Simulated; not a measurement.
**Simulated STM of Au(100)-p(2x2)-La surface alloy**

Wanted: filled- and empty-state images of Au(100)-p(2x2)-La surface alloy.

Program: an electronic-structure code. Level of theory: plane-wave DFT, PBE-D3(BJ), built-in PAW, in the first sound run; inputs show where later runs differ. Results are calculated unless marked as measured.

This is a report of a sequence of runs, with most program output left out.

## (1) The structure

The cell holds 16 atoms: 15 Au and 1 La. Cell: a = 5.770 Å, b = 5.770 Å, c = 24.556 Å, α = 90.0°, β = 90.0°, γ = 90.0°. Vacuum lies along c.

## (2) Relaxation

The structure is relaxed first, because levels and dipoles at a surface follow the positions of the outer atoms.

input.yaml reads:

```yaml
crystal:
  lattice:
    - [5.7699913345, 0.0, 0.0]
    - [0.0, 5.7699913345, 0.0]
    - [0.0, 0.0, 24.556]
  atoms:
    - { symbol: Au, position: [0.25, 0.25, 0.346147581] }
    - { symbol: Au, position: [0.25, 0.75, 0.346147581] }
    - { symbol: Au, position: [0.75, 0.25, 0.346147581] }
    - { symbol: Au, position: [0.75, 0.75, 0.346147581] }
    - { symbol: Au, position: [0.0, 0.0, 0.4292230005] }
    - { symbol: Au, position: [0.0, 0.5, 0.4292230005] }
    - { symbol: Au, position: [0.5, 0.0, 0.4292230005] }
    - { symbol: Au, position: [0.5, 0.5, 0.4292230005] }
    - { symbol: Au, position: [0.25, 0.25, 0.5122984199] }
    - { symbol: Au, position: [0.25, 0.75, 0.5122984199] }
    - { symbol: Au, position: [0.75, 0.25, 0.5122984199] }
    - { symbol: Au, position: [0.75, 0.75, 0.5122984199] }
    - { symbol: Au, position: [0.0, 0.0, 0.5953738394] }
    - { symbol: Au, position: [0.0, 0.5, 0.5953738394] }
    - { symbol: Au, position: [0.5, 0.0, 0.5953738394] }
    - { symbol: La, position: [0.5, 0.5, 0.653852419] }
kpoints:
  mp_grid: { grid: [5, 5, 1] }
hamiltonian:
  xc: pbe
  dispersion: d3bj
scf:
  occupations: { method: fermi_dirac, width: 0.1 }
  convergence: { dr2_threshold: 1.0e-08 }
efield:
  axis: 3
  dipole_correction: true
  ramp_position: 0.97
  ramp_width: 0.06
relax:
  f_tol: 0.015
  max_steps: 90
  constraints: [{ sites: [0, 1, 2, 3, 4, 5, 6, 7] }]
output:
  write_potential: true
  write_density: true
  volumetric_format: npy
```

The run is started by

```bash
> dft run input.yaml --threads 4 --pin off --max-ram 12288MiB --backend cpu --events-out ev --progress --plain --runs-dir out
```

The job ended after 2.3 min (4 threads of Intel Xeon Platinum 8223CL at 3.00GHz (Skylake/Cascade Lake), shared host; peak memory 3.1 GiB; 9 min of CPU time).

Step by step:

| step | energy less that of the first step (eV) | largest force component (eV/Å) |
| --- | --- | --- |
| 1 | 0.0000 | 2.0479 |
| 2 | -0.5059 | 1.5906 |
| 3 | -0.8151 | 1.0872 |
| 4 | -0.9977 | 0.5868 |
| 5 | -1.0703 | 0.0747 |
| 6 | -1.0731 | 0.0253 |
| 7 | -1.0734 | 0.0097 |

The run keeps the 8 symmetry operations that it works with, so distortions that break them were not tested.

The atoms that moved most (Å):

| atom | dx | dy | dz | length |
| --- | --- | --- | --- | --- |
| La16 | 0.000 | 0.000 | -0.802 | 0.802 |
| Au13 | 0.000 | 0.000 | 0.235 | 0.235 |
| Au14 | 0.000 | 0.000 | 0.136 | 0.136 |
| Au15 | 0.000 | 0.000 | 0.136 | 0.136 |
| Au9 | 0.012 | 0.012 | 0.061 | 0.063 |
| Au10 | 0.012 | -0.012 | 0.061 | 0.063 |
| Au11 | -0.012 | 0.012 | 0.061 | 0.063 |
| Au12 | -0.012 | -0.012 | 0.061 | 0.063 |

Numbers from this step:

```
energy at zero smearing        : -203496.3011 eV
work function, upper face      : 3.371 eV
work function, lower face      : 5.078 eV
dipole along the normal        : 0.3142 e·Å
step between the vacuum levels : -1.708 eV
```

The relaxation took 7 steps and lowered the energy by 1.1 eV; the largest force on the free atoms ends at 0.0097 eV/Å.

The work function of the upper face is 3.37 eV.

## (3) Images and spectra

This step: plane-wave DFT, PBE-D3(BJ), built-in PAW; Tersoff-Hamann images.

In the Tersoff-Hamann model the current follows the density of the states between the Fermi level and the bias, at the tip's place. That density is a faint tail, so the mesh is dense, empty bands are added and converged tightly, and narrow windows give the spectrum.

input.yaml reads:

```yaml
crystal:
  lattice:
    - [5.7699913345, 0.0, 0.0]
    - [0.0, 5.7699913345, 0.0]
    - [0.0, 0.0, 24.556]
  atoms:
    - { symbol: Au, position: [0.25, 0.25, 0.346147581] }
    - { symbol: Au, position: [0.25, 0.75, 0.346147581] }
    - { symbol: Au, position: [0.75, 0.25, 0.346147581] }
    - { symbol: Au, position: [0.75, 0.75, 0.346147581] }
    - { symbol: Au, position: [0.0, 0.0, 0.4292230005] }
    - { symbol: Au, position: [0.0, 0.5, 0.4292230005] }
    - { symbol: Au, position: [0.5, 0.0, 0.4292230005] }
    - { symbol: Au, position: [0.5, 0.5, 0.4292230005] }
    - { symbol: Au, position: [0.2521020773, 0.2521020773, 0.5147743235] }
    - { symbol: Au, position: [0.2521020773, 0.7478979227, 0.5147743235] }
    - { symbol: Au, position: [0.7478979227, 0.2521020773, 0.5147743235] }
    - { symbol: Au, position: [0.7478979227, 0.7478979227, 0.5147743235] }
    - { symbol: Au, position: [0.0, 0.0, 0.6049357255] }
    - { symbol: Au, position: [0.0, 0.5, 0.6009286747] }
    - { symbol: Au, position: [0.5, 0.0, 0.6009286747] }
    - { symbol: La, position: [0.5, 0.5, 0.6211952491] }
kpoints:
  mp_grid: { grid: [10, 10, 1] }
hamiltonian:
  xc: pbe
  dispersion: d3bj
scf:
  occupations: { method: fermi_dirac, width: 0.05 }
  convergence: { dr2_threshold: 1.0e-09 }
  n_extra_bands: 31
efield:
  axis: 3
  dipole_correction: true
  ramp_position: 0.97
  ramp_width: 0.06
output:
  band_densities:
    - { e_range: [-0.3, 0] }
    - { e_range: [-1.0, 0] }
    - { e_range: [-2.0, 0] }
    - { e_range: [0, 0.3] }
    - { e_range: [0, 1.0] }
    - { e_range: [0, 2.0] }
    - { e_range: [-2.0, -1.8] }
    - { e_range: [-1.8, -1.6] }
    - { e_range: [-1.6, -1.4] }
    - { e_range: [-1.4, -1.2] }
    - { e_range: [-1.2, -1.0] }
    - { e_range: [-1.0, -0.8] }
    - { e_range: [-0.8, -0.6] }
    - { e_range: [-0.6, -0.4] }
    - { e_range: [-0.4, -0.2] }
    - { e_range: [-0.2, 0.0] }
    - { e_range: [0.0, 0.2] }
    - { e_range: [0.2, 0.4] }
    - { e_range: [0.4, 0.6] }
    - { e_range: [0.6, 0.8] }
    - { e_range: [0.8, 1.0] }
    - { e_range: [1.0, 1.2] }
    - { e_range: [1.2, 1.4] }
    - { e_range: [1.4, 1.6] }
    - { e_range: [1.6, 1.8] }
    - { e_range: [1.8, 2.0] }
  band_residual_tolerance: 0.0001
  dos: { projected: true, e_range: [-5, 4] }
  write_potential: true
  write_density: true
  volumetric_format: npy
```

Run time: 2.2 min. Hardware: 4 threads; peak memory 4.8 GiB.

Numbers from this step:

- energy at zero smearing: -203496.3591 eV
- work function, upper face: 3.348 eV
- work function, lower face: 5.097 eV
- dipole along the normal: 0.3219 e·Å
- decay constant at -0.3 V: 1.029 Å⁻¹
- decay constant at -1 V: 1.029 Å⁻¹
- decay constant at -2 V: 1.059 Å⁻¹
- decay constant at +0.3 V: 1.005 Å⁻¹
- decay constant at +1 V: 0.9170 Å⁻¹
- decay constant at +2 V: 0.7045 Å⁻¹
- step between the vacuum levels: -1.749 eV

Tip height over the top atom over a1 and a2. Constant current at the density 4.976e-04 e/Å^3, sample bias +2 V.

Ten even steps from '_' (4.00 Å) to '@' (4.86 Å):
```
______....::--==============--::....____
____....::----==++++++++++==----::....__
......::----==++++******++++==----::....
....::----==++******##******++==----::..
::::----==++**##############**++==----::
------==++**####%%%%%%%%%%####**++==----
--====++**####%%%%@@@@@@%%%%####**++====
====++++**##%%%%@@@@@@@@@@%%%%##**++++==
====++****##%%@@@@@@@@@@@@@@%%##****++==
====++**####%%@@@@@@@@@@@@@@%%####**++==
====++****##%%@@@@@@@@@@@@@@%%##****++==
====++++**##%%%%@@@@@@@@@@%%%%##**++++==
--====++**####%%%%@@@@@@%%%%####**++====
------==++**####%%%%%%%%%%####**++==----
::::----==++**##############**++==----::
....::----==++******##******++==----::..
......::----==++++******++++==----::....
____....::----==++++++++++==----::....__
______....::--==============--::....____
______....::----==========----::....____
```
Columns: a1 from 0 to 0.95; rows upwards: a2 from 0 to 0.95.

Tip height over the top atom over a1 and a2. Constant current at the density 3.788e-06 e/Å^3, sample bias -0.3 V.

Ten even steps from '0' (4.00 Å) to '9' (4.60 Å):
```
99999999999999999999
99999999999999999999
99999888888888889999
99998888877788888999
99988877766677788899
99988776555556778899
99988765433345678899
99988754322234578899
99987653210123567899
99987653200023567899
99987653210123567899
99988754322234578899
99988765433345678899
99988776555556778899
99988877766677788899
99998888877788888999
99999888888888889999
99999999999999999999
99999999999999999999
99999999999999999999
```
Columns: a1 from 0 to 0.95; rows upwards: a2 from 0 to 0.95.

Tip height over the top atom over a1 and a2. Constant current at the density 2.764e-04 e/Å^3, sample bias -1 V.

Values in Å, 12 rows by 16 columns, each cell a mean:
```
2.95 2.95 2.96 2.97 3.02 3.07 3.11 3.14 3.16 3.14 3.11 3.06 3.00 2.97 2.95 2.95
2.96 2.96 2.96 2.97 2.99 3.03 3.07 3.09 3.10 3.09 3.06 3.02 2.98 2.96 2.96 2.96
3.00 3.00 2.98 2.97 2.97 2.97 2.99 3.01 3.01 3.01 2.99 2.97 2.97 2.97 2.99 3.00
3.08 3.07 3.04 3.00 2.95 2.91 2.88 2.87 2.86 2.87 2.89 2.92 2.97 3.01 3.05 3.07
3.14 3.12 3.09 3.04 2.96 2.88 2.80 2.74 2.72 2.75 2.81 2.89 2.99 3.05 3.10 3.13
3.17 3.15 3.12 3.06 2.97 2.86 2.76 2.67 2.65 2.69 2.77 2.88 3.00 3.08 3.13 3.16
3.15 3.14 3.11 3.05 2.96 2.87 2.77 2.70 2.68 2.71 2.79 2.89 2.99 3.06 3.11 3.14
3.10 3.09 3.06 3.02 2.95 2.90 2.85 2.82 2.81 2.82 2.85 2.90 2.97 3.03 3.07 3.09
3.03 3.02 3.01 2.98 2.96 2.94 2.94 2.95 2.95 2.95 2.94 2.95 2.96 2.99 3.01 3.03
2.97 2.97 2.96 2.96 2.98 3.01 3.04 3.07 3.08 3.06 3.04 3.01 2.97 2.96 2.96 2.97
2.95 2.95 2.96 2.97 3.01 3.05 3.10 3.13 3.14 3.13 3.09 3.05 2.99 2.97 2.95 2.95
2.95 2.95 2.96 2.98 3.02 3.07 3.12 3.16 3.17 3.15 3.12 3.07 3.01 2.97 2.96 2.95
```
Columns: a1 from 0 to 0.95; rows upwards: a2 from 0 to 0.95.

Tip height over the top atom over a1 and a2. Constant current at the density 1.280e-05 e/Å^3, sample bias -1 V.

Ten even steps from '0' (4.23 Å) to '9' (4.59 Å):
```
77778889999999888777
77778888999998888777
77777788888888877777
88877777777777777788
88877766666666677788
88887665544455667888
99887654333334567889
99987653211123567899
99987643100013467899
99987643100013467899
99987643100013467899
99987653211123567899
99887654333334567889
88887665544455667888
88877766666666677788
88877777777777777788
77777788888888877777
77778888999998888777
77778889999999888777
77778889999999888777
```
Columns: a1 from 0 to 0.95; rows upwards: a2 from 0 to 0.95.

Density over a1 and a2. Constant height 4.5 Å over the top atom, sample bias -0.3 V.

Ten even steps from '_' (1.48 × 1e-6 e/Å³) to '@' (4.74 × 1e-6 e/Å³):
```
%%%%%%%%%%%%@@@@@@@@@@@@@@@@@@%%%%%%%%%%
%%%%%%%%%%%%%%%%%%@@@@@@%%%%%%%%%%%%%%%%
%%%%%%%%%%%%%%%%%%%%%%%%%%%%%%%%%%%%%%%%
%%%%%%%%######**************######%%%%%%
@@%%%%%%##****++++++++++++++****##%%%%%%
@@@@%%%%##**++====------====++**##%%%%@@
@@@@%%%%**++==--::::::::::--==++**%%%%@@
@@@@%%%%**++==::..........::==++**%%%%@@
@@@@@@%%**++--::..______..::--++**%%@@@@
@@@@@@%%**++--::..______..::--++**%%@@@@
@@@@@@%%**++--::..______..::--++**%%@@@@
@@@@%%%%**++==::..........::==++**%%%%@@
@@@@%%%%**++==--::::::::::--==++**%%%%@@
@@@@%%%%##**++====------====++**##%%%%@@
@@%%%%%%##****++++++++++++++****##%%%%%%
%%%%%%%%######**************######%%%%%%
%%%%%%%%%%%%%%%%%%%%%%%%%%%%%%%%%%%%%%%%
%%%%%%%%%%%%%%%%%%@@@@@@%%%%%%%%%%%%%%%%
%%%%%%%%%%%%@@@@@@@@@@@@@@@@@@%%%%%%%%%%
%%%%%%%%%%@@@@@@@@@@@@@@@@@@@@@@%%%%%%%%
```
Columns: a1 from 0 to 0.95; rows upwards: a2 from 0 to 0.95.

The local density of states 4 A over the top atom by energy, zero at the Fermi level; values in e/(Å³ eV):

| energy (eV) | mean over the cell | over La (atom 16) | over Au (atom 13) |
| --- | --- | --- | --- |
| -1.90 | 8.9e-6 | 5.4e-6 | 1.1e-5 |
| -1.70 | 8.2e-6 | 4.7e-6 | 8.6e-6 |
| -1.50 | 7.9e-6 | 4.1e-6 | 8.2e-6 |
| -1.30 | 7.1e-6 | 4.2e-6 | 8.2e-6 |
| -1.10 | 1.6e-5 | 7.1e-6 | 2.0e-5 |
| -0.90 | 2.1e-5 | 9.9e-6 | 2.0e-5 |
| -0.70 | 2.7e-5 | 1.4e-5 | 3.0e-5 |
| -0.50 | 7.0e-5 | 4.2e-5 | 6.6e-5 |
| -0.30 | 3.5e-5 | 2.4e-5 | 2.8e-5 |
| -0.10 | 2.8e-5 | 9.0e-6 | 3.3e-5 |
| 0.10 | 7.3e-5 | 3.4e-5 | 7.0e-5 |
| 0.30 | 5.9e-5 | 3.3e-5 | 4.9e-5 |
| 0.50 | 5.4e-5 | 5.5e-5 | 5.3e-5 |
| 0.70 | 1.9e-5 | 1.8e-5 | 1.7e-5 |
| 0.90 | 1.3e-4 | 1.6e-4 | 1.1e-4 |
| 1.10 | 1.2e-4 | 1.5e-4 | 7.7e-5 |
| 1.30 | 1.6e-4 | 2.1e-4 | 1.7e-4 |
| 1.50 | 0.00170 | 0.00325 | 9.5e-4 |
| 1.70 | 8.8e-4 | 0.00186 | 4.1e-4 |
| 1.90 | 0.00189 | 0.00462 | 5.9e-4 |

States from 0 to 1 eV. The planar mean of the window's density by height over the top atom:

| height over the top atom (Å) | planar mean of the window's density (e/Å³) |
| --- | --- |
| 1.50 | 0.00627 |
| 1.75 | 0.00401 |
| 2.00 | 0.00255 |
| 2.25 | 0.00162 |
| 2.50 | 0.00103 |
| 2.75 | 6.6e-4 |
| 3.00 | 4.2e-4 |
| 3.25 | 2.6e-4 |
| 3.50 | 1.7e-4 |
| 3.75 | 1.1e-4 |
| 4.00 | 6.7e-5 |
| 4.25 | 4.2e-5 |
| 4.50 | 2.7e-5 |
| 4.75 | 1.7e-5 |
| 5.00 | 1.1e-5 |
| 5.25 | 6.7e-6 |
| 5.50 | 4.2e-6 |
| 5.75 | 2.7e-6 |
| 6.00 | 1.7e-6 |
| 6.25 | 1.1e-6 |
| 6.50 | 6.8e-7 |
| 6.75 | 4.3e-7 |
| 7.00 | 2.8e-7 |
| 7.25 | 1.8e-7 |

Projected DOS per atom over height of the atomic layer and energy from the Fermi level. Layers: Au4 Au4 Au4 Au3 La from below.

Ten even steps from '0' (0.1 states/eV) to '9' (25.4 states/eV), each cell a mean:
```
00000
00000
00001
00001
00001
00004
00009
00000
00000
00000
00000
00000
00000
00000
10000
11000
10000
10010
00000
00010
00010
00010
```
Columns: height of the atomic layer (Å) from 8.5 to 15.3 (not evenly spaced); rows upwards: energy from the Fermi level (eV) from -4.97 to 3.92.

Band density in the ca plane at fractional y = 0.500, with atoms of Au and La within 0.2 Å of it.

Values in units of 1e-2 Å⁻³, 8 rows by 16 columns, each cell a mean:
```
0.2 0.2 0.4 1.4 0.7 0.2 0.2 0.8 0.9 0.5 0.1 0.0 0.0 0.0 0.0 0.0
0.2 0.3 0.2 0.4 0.3 0.3 0.4 0.3 0.8 0.4 0.1 0.0 0.0 0.0 0.0 0.0
0.2 0.3 0.3 0.5 0.3 0.3 0.5 0.7 1.0 0.4 0.0 0.0 0.0 0.0 0.0 0.0
0.1 0.1 0.4 2.0 0.7 0.2 0.4 0.8 1.7 0.7 0.0 0.0 0.0 0.0 0.0 0.0
0.1 0.2 0.4 1.6 0.6 0.2 0.4 0.9 1.4 0.6 0.0 0.0 0.0 0.0 0.0 0.0
0.2 0.3 0.2 0.4 0.2 0.3 0.5 0.6 0.9 0.4 0.1 0.0 0.0 0.0 0.0 0.0
0.2 0.3 0.3 0.6 0.4 0.3 0.3 0.3 0.8 0.5 0.1 0.0 0.0 0.0 0.0 0.0
0.1 0.2 0.4 1.8 0.8 0.2 0.2 1.1 1.0 0.5 0.1 0.0 0.0 0.0 0.0 0.0
```
Columns run along c (16.0 Å, from fractional 0.29 to 0.94 of the cell), rows up along a (5.8 Å). Atoms in or near the plane, at fractional coordinates: Au at (0.43, 0.00), Au at (0.43, 0.50), Au at (0.60, 0.00), La at (0.62, 0.50).

Band density in the ca plane at fractional y = 0.500, with atoms of Au and La within 0.2 Å of it.

Ten steps, logarithmic in the rise over the least value, from '0' (0.00 Å⁻³) to '9' (0.11 Å⁻³), each cell a mean:
```
23444346899864433335798777543110000000000000
34444445788754444433566776542110000000000000
34555444555544455544446776532100000000000000
34555443444434455555556766432100000000000000
34455444555434455555566765432100000000000000
33444445788753445556676765421000000000000000
23344446899864344555678777531000000000000000
23334456899864344555578887531000000000000000
23444446889854445555677776431000000000000000
34444445677644455555666765421100000000000000
34555444444434455555556765432100000000000000
34555444444444455554456776532100000000000000
34454444666654444443456776542110000000000000
33444445888864444334687776542110000000000000
23343346899865433335799677543110000000000000
```
Columns run along c (16.0 Å, from fractional 0.29 to 0.94 of the cell), rows up along a (5.8 Å). Atoms in or near the plane, at fractional coordinates: Au at (0.43, 0.00), Au at (0.43, 0.50), Au at (0.60, 0.00), La at (0.62, 0.50).

Band density in the ca plane at fractional y = 0.500, with atoms of Au and La within 0.2 Å of it.

Ten steps, logarithmic in the rise over the least value, from '0' (0.00 Å⁻³) to '9' (0.50 Å⁻³), each cell a mean:
```
12222225899863222224676555321000000000000000
12333225788753222222444554321000000000000000
23333323455432333322234554321000000000000000
23344322233222333333234443211000000000000000
22333323455432333333334443210000000000000000
12233225788753233333344443210000000000000000
11222235899852223333345554310000000000000000
11222235899852223333345555310000000000000000
12222235899853223333344444210000000000000000
22333324677642233333334443210000000000000000
23343322333322333333334443210000000000000000
23343322333322333332234444311000000000000000
22333324666642233222234554321000000000000000
12222225899863222223565554321000000000000000
12222225899853222125687565321000000000000000
```
Columns run along c (16.0 Å, from fractional 0.29 to 0.94 of the cell), rows up along a (5.8 Å). Atoms in or near the plane, at fractional coordinates: Au at (0.43, 0.00), Au at (0.43, 0.50), Au at (0.60, 0.00), La at (0.62, 0.50).

By hand: a state at energy E under a flat barrier decays with κ = 0.512 √(barrier in eV) Å⁻¹. For the window at +0.3 V the mean barrier is 3.35 − (+0.15) = 3.20 eV, so κ = 0.92 Å⁻¹ for states at the zone centre; the fit gives 1.01 Å⁻¹. It is larger, as for states with momentum along the surface, which decay faster.

Over the biases and setpoints the corrugation runs from 0.12 to 1.4 Å.

[end of part 1 of 2]

[Logs are printed without paths, hosts, clocks, repeated set-up lines and the standing remarks that a program may print on its own settings, such as how far it seeks lower states.]

[Hosts, paths, dates, database ids (printed as entryN), source tags and the programs' standing remarks are cut or masked in the printed files.]
